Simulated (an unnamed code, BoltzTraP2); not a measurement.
## LaCuS2 (invented, alpha-NaFeO2 type): deformation potentials from strained cells

What does a small strain do to the gap and valleys of LaCuS2 (invented, alpha-NaFeO2 type)? The cell was relaxed beforehand at this level; its volume lies 2.6 % over that of the starting entry.

Main program and level: unnamed code; DFT PBE, scalar-relativistic, plane waves, PAW.

## Step 1: The structure

Symmetry: R-3m, No. 166, trigonal system. Conventional cell: a = 4.147 Å, b = 4.147 Å, c = 17.015 Å, α = 90.00°, β = 90.00°, γ = 120.00°. Nearest to Cu lie 6 S at 2.70 Å. Nearest to La lie 6 S at 2.87 Å. Nearest to S lie 3 Cu at 2.70 Å and 3 La at 2.87 Å. Farther neighbours and most contacts between anions are not listed.

## Step 2: Tight relaxation

The runs that follow take small differences, which need a base closer to rest than an ordinary relaxation gives.

input.yaml reads:

```yaml
crystal:
  lattice:
    - [2.073341945, 1.1970443807, 5.671634783]
    - [-2.073341945, 1.1970443807, 5.671634783]
    - [0.0, -2.3940892095, 5.6716346884]
  atoms:
    - { symbol: Cu, position: [1.0, 0.0, 0.0] }
    - { symbol: La, position: [0.5, 0.5, 0.5] }
    - { symbol: S, position: [0.2596190148, 0.2596190148, 0.2596190148] }
    - { symbol: S, position: [0.7403809852, 0.7403809852, 0.7403809852] }
kpoints:
  mp_grid: { grid: [9, 9, 9] }
hamiltonian:
  xc: pbe
scf:
  occupations: { method: fixed }
output:
  forces: true
  stress: true
  eigenvalues: true
relax:
  adjacent_minimum: "off"
  f_tol: 0.001
  max_steps: 60
  cell: { stress_tol: 0.01 }
```

The run is started by

```sh
$ dft run input.yaml --threads 2 --pin off --max-ram 5120MiB --backend cpu --events-out ev --progress --plain --runs-dir out
```

Numbers of over 12 decimals in the logs are rounded to 6 here.

Output:

```text
[...]
cell:  # Å, volume = 84.4467 Å³
    - [2.073492, 1.197131, 5.670058]
    - [-2.073492, 1.197131, 5.670058]
    - [0, -2.394262, 5.670058]
  atoms:
    - { symbol: Cu, position: [1.000000, -1.1102230246251565e-16, 0.0] }
    - { symbol: La, position: [0.500000, 0.500000, 0.500000] }
    - { symbol: S, position: [0.259627, 0.259627, 0.259627] }
    - { symbol: S, position: [0.740373, 0.740373, 0.740373] }
[key lines of the parts left out:]
SCF converged after 6 iterations
Free energy (F): -14684.284536 eV
Fermi energy:    9.747503 eV
P = ⅓ Tr σ = 0.0009 GPa (0.009 kbar)
```

It took 21 s on 2 threads of Arm Neoverse V1, shared host; peak memory 0.5 GiB.

Little changed from the start: no atom moved by 0.005 Å and no cell edge by 0.1 %.

Numbers from this step:

```yaml
free_energy: -14684.2845 eV
pressure: 9.22e-4 GPa
energy_per_atom: -3671.0711 eV
volume_per_atom: 21.11 Å³
vbm_k: 0.2222, 0.4444, -0.3333
cbm_k: 0.1111, -0.4444, -0.4444
gap_on_the_ground_state_mesh: 1.553 eV
direct_gap_on_the_ground_state_mesh: 1.810 eV
```

## Step 3: Effective masses

The curvature is taken from levels at small steps around each extremum, in 13 directions and at two step lengths.

input.yaml reads:

```yaml
crystal:
  lattice:
    - [2.0734919136, 1.1971309651, 5.6700580961]
    - [-2.0734919136, 1.1971309651, 5.6700580961]
    - [0.0, -2.3942623783, 5.6700580015]
  atoms:
    - { symbol: Cu, position: [1.0, 0.0, 0.0] }
    - { symbol: La, position: [0.5, 0.5, 0.5] }
    - { symbol: S, position: [0.2596274922, 0.2596274922, 0.2596274922] }
    - { symbol: S, position: [0.7403725078, 0.7403725078, 0.7403725078] }
kpoints:
  mp_grid: { grid: [9, 9, 9] }
hamiltonian:
  xc: pbe
scf:
  occupations: { method: gaussian, width: 0.01 }
  n_extra_bands: 10
output:
  eigenvalues: true
  eigenstates:
    kpoints:
      - [0.0, -0.5, -0.5]
      - [0.002640052, -0.502640052, -0.5]
      - [0.001524234, -0.498475766, -0.50304847]
      - [0.007219342, -0.492780658, -0.492780658]
      - [0.002944595, -0.500789002, -0.502155593]
      - [0.000789002, -0.502944595, -0.497844407]
      - [0.006971644, -0.496761953, -0.494895154]
      - [-0.003238047, -0.506971644, -0.505104846]
      [... 257 more points cut here ...]
checkpoint:
  read: start.run
  write: ck
  compress: false
  write_wavefunctions: false
  write_every: 100000
```

Output:

```text
Warning: checkpoint.read: basis.xc_grid differs: saved 2, current 1 (points along each axis for each point of the dense box; where the key is left out runs that use forces, runs that use the stress, dielectric runs by a finite field, finite-displacement phonons, runs of phonons.displacement_patterns under a GGA or a meta-GGA, phonons by method: dfpt, dielectric runs by the response, runs on support functions, runs on [...]
[...]
--- Band table (eV; the first three rows and the last of 85) ---
  k-point 0: bands = [... 17 lower, 8.5541, 8.9551, 9.0401, 9.0401, 11.7809, 12.1189, 12.3989, 12.3989, ... 6 higher]
  k-point 1: bands = [... 17 lower, 8.5351, 8.6968, 9.1160, 9.4583, 11.8126, 12.1573, 12.3234, 12.4691, ... 6 higher]
  k-point 2: bands = [... 17 lower, 8.5859, 8.6962, 9.3171, 9.4453, 11.6411, 12.1032, 12.3097, 12.6061, ... 6 higher]
  k-point 84: bands = [... 17 lower, 8.4312, 8.5780, 9.4077, 9.5098, 11.7086, 11.9202, 12.2871, 12.4856, ... 6 higher]
[key lines of the parts left out:]
SCF converged after 2 iterations
Free energy (F): -14684.284552 eV
Fermi energy:    10.524073 eV
```

Wall time 16 s (2 threads); peak memory 0.58 GiB.

Numbers from this step:

```
free energy                     : -14684.2846 eV
gap                             : 1.487 eV
least direct gap at the extrema : 1.895 eV
```

Principal masses from central differences at 0.008 and 0.03 1/Å; none where several bands meet, where no mass tensor could be fitted or where the gap at the point is too small for a parabola; further search points (duplicates, points on the flank of a listed extremum, points without a mass tensor) are left out. Band extrema:

```
      band             point      k1      k2       k3  valleys in the zone  degeneracy  E - E_VBM (eV)  direct gap there (eV)  m1 (m_e)  m2 (m_e)  m3 (m_e)  DOS mass of one valley (m_e)  conductivity mass (m_e)  non-parabolicity (1/eV)
conduction                 F       0    -0.5     -0.5                    3           1           1.487                  1.895       0.7     0.834      2.44                          1.12                    0.988                        -
conduction  (0.24,0.24,0.44)  0.2362  0.2362   0.4367                    6           1           1.773                  2.408     0.454     0.471      1.29                         0.652                    0.588                        -
conduction                 Γ       0       0        0                    1           1           1.996                  2.741     0.276     0.276     0.316                         0.289                    0.289                        -
   valence   (0.25,0.5,0.75)  0.2462    -0.5  -0.2462                    6           1               0                  1.971      0.32      1.44      1.94                         0.965                    0.693                        -
```

The refined gap is 1.487 eV, 66 meV under the value on the ground-state mesh, which misses an extremum. Spin–orbit coupling is left out, and with these heavy atoms it can move the edges and change the masses.

## Step 4: Strained cell: uniform, +0.5 %

Uniform scaling of the cell gives the volume potentials and the stiffness against it.

The cell differs from the one that the last finished run ended in (a 6.155 → 6.186 Å, b 6.155 → 6.186 Å, c 6.155 → 6.186 Å).

input.yaml reads:

```yaml
crystal:
  lattice:
    - [2.0838593731, 1.2031166199, 5.6984083866]
    - [-2.0838593731, 1.2031166199, 5.6984083866]
    - [0.0, -2.4062336901, 5.6984082915]
  atoms:
    - { symbol: Cu, position: [1.0, 0.0, 0.0] }
    - { symbol: La, position: [0.5, 0.5, 0.5] }
    - { symbol: S, position: [0.2596274922, 0.2596274922, 0.2596274922] }
    - { symbol: S, position: [0.7403725078, 0.7403725078, 0.7403725078] }
kpoints:
  mp_grid: { grid: [6, 6, 6] }
hamiltonian:
  xc: pbe
scf:
  occupations: { method: gaussian, width: 0.01 }
  n_extra_bands: 7
output:
  forces: true
  stress: true
  eigenvalues: true
  eigenstates:
    kpoints:
      - [0.0, 0.5, 0.5]
      - [0.5, 0.0, 0.5]
      - [0.5, 0.5, 0.0]
      - [-0.236234041, -0.236234041, -0.436743326]
      - [-0.236234041, -0.436743326, -0.236234041]
      - [-0.436743326, -0.236234041, -0.236234041]
      - [0.0, 0.0, 0.0]
      - [-0.246241944, 0.5, 0.246241944]
      - [-0.246241944, 0.246241944, 0.5]
      - [0.5, -0.246241944, 0.246241944]
  write_potential: true
  volumetric_format: npy
relax:
  adjacent_minimum: "off"
  f_tol: 0.002
  max_steps: 30
```

Output:

```text
[...]
--- Relaxed structure (4 steps of the walk, 3 accepted, 0 SCFs on fresh bases) ---
  F+E_penalty+E_count = -14684.27971323 eV   max|allowed force component| = 5.708e-4 eV/Å
  atoms:
    - { symbol: Cu, position: [1.0, 5.551115123125783e-17, 0.0] }
    - { symbol: La, position: [0.5, 0.5, 0.500000] }
    - { symbol: S, position: [0.259161, 0.259161, 0.259161] }
    - { symbol: S, position: [0.740839, 0.740839, 0.740839] }
[key lines of the parts left out:]
SCF converged after 2 iterations
Free energy (F): -14684.279713 eV
Fermi energy:    10.286578 eV
P = ⅓ Tr σ = -0.9644 GPa (-9.644 kbar)
```

The job ended after 12 s (2 threads; peak memory 0.43 GiB; 22 s of CPU time).

The steps of the relaxation:

```
step  energy less that of the first step (eV)  largest force component (eV/Å)
   1                                   0.0000                          0.0628
   2                                   0.0005                          0.0890
   3                                  -0.0005                          0.0006
   4                                  -0.0005                          0.0006
```

Relaxation step 2 was tried and not accepted.

Forces are held to the 12 operations that the run works with; a distortion that breaks them can't arise in this run.

The relaxed structure:

```
Cu La S
1.0
     2.08386    1.20312    5.69841
    -2.08386    1.20312    5.69841
     0.00000   -2.40623    5.69841
Cu La S
1 1 2
Direct
  0.00000 0.00000 0.00000
  0.50000 0.50000 0.50000
  0.25916 0.25916 0.25916
  0.74084 0.74084 0.74084
```

From the run's Fermi level; bands 1 to 21 are filled. Levels at the listed points:

```
     k1       k2       k3  band 19 (eV)  band 20 (eV)  band 21 (eV)  band 22 (eV)  band 23 (eV)  band 24 (eV)
      0      0.5      0.5        -1.928         -1.28        -1.119         0.799         1.728         1.842
    0.5        0      0.5        -1.928         -1.28        -1.119         0.799         1.728         1.842
    0.5      0.5        0        -1.928         -1.28        -1.119         0.799         1.728         1.842
-0.2362  -0.2362  -0.4367        -1.688         -1.42        -1.336         1.044         1.439         1.831
-0.2362  -0.4367  -0.2362        -1.688         -1.42        -1.336         1.044         1.439         1.831
-0.4367  -0.2362  -0.2362        -1.688         -1.42        -1.336         1.044         1.439         1.831
      0        0        0        -1.547        -1.444        -1.444          1.21         1.608         1.897
-0.2462      0.5   0.2462        -1.853       -0.9569       -0.7301         1.261         1.386         1.888
-0.2462   0.2462      0.5        -1.853       -0.9569       -0.7301         1.261         1.386         1.888
    0.5  -0.2462   0.2462        -1.853       -0.9569       -0.7301         1.261         1.386         1.888
```

The pressure is -0.96 GPa.

## Step 5: Strained cell: uniform, -0.5 %

The opposite sign, so that central differences cancel the even orders.

The cell differs from the one that the last finished run ended in (a 6.186 → 6.124 Å, b 6.186 → 6.124 Å, c 6.186 → 6.124 Å).

Changes to input.yaml since step 4:

```diff
@@ -2,5 +2,5 @@
   lattice:
-    - [2.0838593731, 1.2031166199, 5.6984083866]
-    - [-2.0838593731, 1.2031166199, 5.6984083866]
-    - [0.0, -2.4062336901, 5.6984082915]
+    - [2.063124454, 1.1911453103, 5.6417078056]
+    - [-2.063124454, 1.1911453103, 5.6417078056]
+    - [0.0, -2.3822910664, 5.6417077115]
   atoms:
```

Output:

```text
[...]
Crystal: 4 atoms, lattice volume = 83.186 Å³
Basis set: ecut = 420 eV, 1627 PW (Γ), FFT grids on a1−a2, a2, −a2+a3, exchange–correlation on 60×90×60 points (8 copies of the dense FFT grid, shifted against one another)
Bands: 28, of which v1, the nominal top of the filled ones, is band 21 counted from 1 (20 counted from 0)
Symmetry: 12 space group operations
[...]
--- Relaxed structure (4 steps of the walk, 3 accepted, 0 SCFs on fresh bases) ---
  F+E_penalty+E_count = -14684.27942151 eV   max|allowed force component| = 5.284e-4 eV/Å
  atoms:
    - { symbol: Cu, position: [1.0, 5.551115123125783e-17, 5.551115123125783e-17] }
    - { symbol: La, position: [0.500000, 0.500000, 0.500000] }
    - { symbol: S, position: [0.260060, 0.260060, 0.260060] }
    - { symbol: S, position: [0.739940, 0.739940, 0.739940] }
[key lines of the parts left out:]
SCF converged after 4 iterations
Free energy (F): -14684.279422 eV
Fermi energy:    10.704712 eV
P = ⅓ Tr σ = 1.0588 GPa (10.588 kbar)
```

The job ended after 13 s (2 threads; peak memory 0.43 GiB; 24 s of CPU time).

The steps of the relaxation:

```
step  energy less that of the first step (eV)  largest force component (eV/Å)
   1                                   0.0000                          0.0609
   2                                   0.0004                          0.0852
   3                                  -0.0004                          0.0005
   4                                  -0.0004                          0.0005
```

Relaxation step 2 was tried and not accepted.

Forces are held to the 12 operations that the run works with; a distortion that breaks them can't arise in this run.

The relaxed structure:

```xyz
4
Lattice="2.0631 1.1911 5.6417 -2.0631 1.1911 5.6417 0.0000 -2.3823 5.6417" Properties=species:S:1:pos:R:3 pbc="T T T"
Cu    2.0631    1.1911    5.6417
La    0.0000    0.0000    8.4626
S     0.0000    0.0000    4.4015
S     0.0000    0.0000   12.5236
```

From the run's Fermi level; bands 1 to 21 are filled. Levels at the listed points:

```
     k1       k2       k3  band 19 (eV)  band 20 (eV)  band 21 (eV)  band 22 (eV)  band 23 (eV)  band 24 (eV)
      0      0.5      0.5            -2        -1.287        -1.115        0.7582         1.797         1.923
    0.5        0      0.5            -2        -1.287        -1.115        0.7582         1.797         1.923
    0.5      0.5        0            -2        -1.287        -1.115        0.7582         1.797         1.923
-0.2362  -0.2362  -0.4367        -1.716        -1.441         -1.35         1.085         1.449         1.859
-0.2362  -0.4367  -0.2362        -1.716        -1.441         -1.35         1.085         1.449         1.859
-0.4367  -0.2362  -0.2362        -1.716        -1.441         -1.35         1.085         1.449         1.859
      0        0        0        -1.529        -1.463        -1.463         1.366         1.643         1.914
-0.2462      0.5   0.2462        -1.909       -0.9234       -0.6868         1.263         1.404         1.973
-0.2462   0.2462      0.5        -1.909       -0.9234       -0.6868         1.263         1.404         1.973
    0.5  -0.2462   0.2462        -1.909       -0.9234       -0.6868         1.263         1.404         1.973
```

The pressure is 1.06 GPa.

## Step 6: Strained cell: along x, +0.5 %

A stretch along x gives the potentials and stresses for that axis.

The cell differs from the one that the last finished run ended in (a 6.124 → 6.158 Å, b 6.124 → 6.158 Å, c 6.124 → 6.155 Å).

Changes to input.yaml since step 5:

```diff
@@ -2,5 +2,5 @@
   lattice:
-    - [2.063124454, 1.1911453103, 5.6417078056]
-    - [-2.063124454, 1.1911453103, 5.6417078056]
-    - [0.0, -2.3822910664, 5.6417077115]
+    - [2.0838593731, 1.1971309651, 5.6700580961]
+    - [-2.0838593731, 1.1971309651, 5.6700580961]
+    - [0.0, -2.3942623783, 5.6700580015]
   atoms:
```

Output:

```text
[...]
Crystal: 4 atoms, lattice volume = 84.869 Å³
Basis set: ecut = 420 eV, 1639 PW (Γ), FFT grids on a1−a2, a2, −a2+a3, exchange–correlation on 60×90×60 points (8 copies of the dense FFT grid, shifted against one another)
Bands: 28, of which v1, the nominal top of the filled ones, is band 21 counted from 1 (20 counted from 0)
Symmetry: 4 space group operations
[...]
--- Relaxed structure (4 steps of the walk, 4 accepted, 0 SCFs on fresh bases) ---
  F+E_penalty+E_count = -14684.28303872 eV   max|allowed force component| = 6.918e-5 eV/Å
  atoms:
    - { symbol: Cu, position: [1.000000, 0.0, 0.0] }
    - { symbol: La, position: [0.500000, 0.500000, 0.500000] }
    - { symbol: S, position: [0.258450, 0.258450, 0.261486] }
    - { symbol: S, position: [0.741550, 0.741550, 0.738514] }
[key lines of the parts left out:]
SCF converged after 5 iterations
Free energy (F): -14684.283039 eV
Fermi energy:    10.425858 eV
P = ⅓ Tr σ = -0.3481 GPa (-3.481 kbar)
```

The job ended after 24 s (2 threads; peak memory 0.48 GiB; 47 s of CPU time).

The steps of the relaxation:

```
step  energy less that of the first step (eV)  largest force component (eV/Å)
   1                                   0.0000                          0.0295
   2                                  -0.0001                          0.0323
   3                                  -0.0003                          0.0035
   4                                  -0.0003                          0.0001
```

Forces are held to the 4 operations that the run works with; a distortion that breaks them can't arise in this run.

Final coordinates:

```xyz
4
Lattice="2.0839 1.1971 5.6701 -2.0839 1.1971 5.6701 0.0000 -2.3943 5.6701" Properties=species:S:1:pos:R:3 pbc="T T T"
Cu    2.0839    1.1971    5.6701
La    0.0000    0.0000    8.5051
S     0.0000   -0.0073    4.4135
S     0.0000    0.0073   12.5967
```

From the run's Fermi level; bands 1 to 21 are filled. Levels at the listed points:

```
     k1       k2       k3  band 19 (eV)  band 20 (eV)  band 21 (eV)  band 22 (eV)  band 23 (eV)  band 24 (eV)
      0      0.5      0.5        -1.957        -1.282        -1.124        0.7847         1.748         1.869
    0.5        0      0.5        -1.957        -1.282        -1.124        0.7847         1.748         1.869
    0.5      0.5        0        -1.955        -1.295        -1.115        0.7963         1.752         1.864
-0.2362  -0.2362  -0.4367        -1.694        -1.439        -1.337         1.054         1.468         1.833
-0.2362  -0.4367  -0.2362        -1.705        -1.427        -1.348         1.047         1.436         1.841
-0.4367  -0.2362  -0.2362        -1.705        -1.427        -1.348         1.047         1.436         1.841
      0        0        0        -1.537         -1.46        -1.448         1.253         1.619         1.875
-0.2462      0.5   0.2462        -1.875        -0.943       -0.7241         1.262         1.392         1.913
-0.2462   0.2462      0.5        -1.877       -0.9664       -0.7092         1.262         1.395         1.917
    0.5  -0.2462   0.2462        -1.875        -0.943       -0.7241         1.262         1.392         1.913
```

(Part 1 of 2 ends here.)

[Launcher and loader lines and one remark on files are left out of these logs.]

[Logs are printed without paths, hosts, clocks, repeated set-up lines and the standing remarks that a program may print on its own settings, such as how far it seeks lower states.]

[Hosts, paths, dates, database ids (printed as entryN), source tags and the programs' standing remarks are cut or masked in the printed files.]
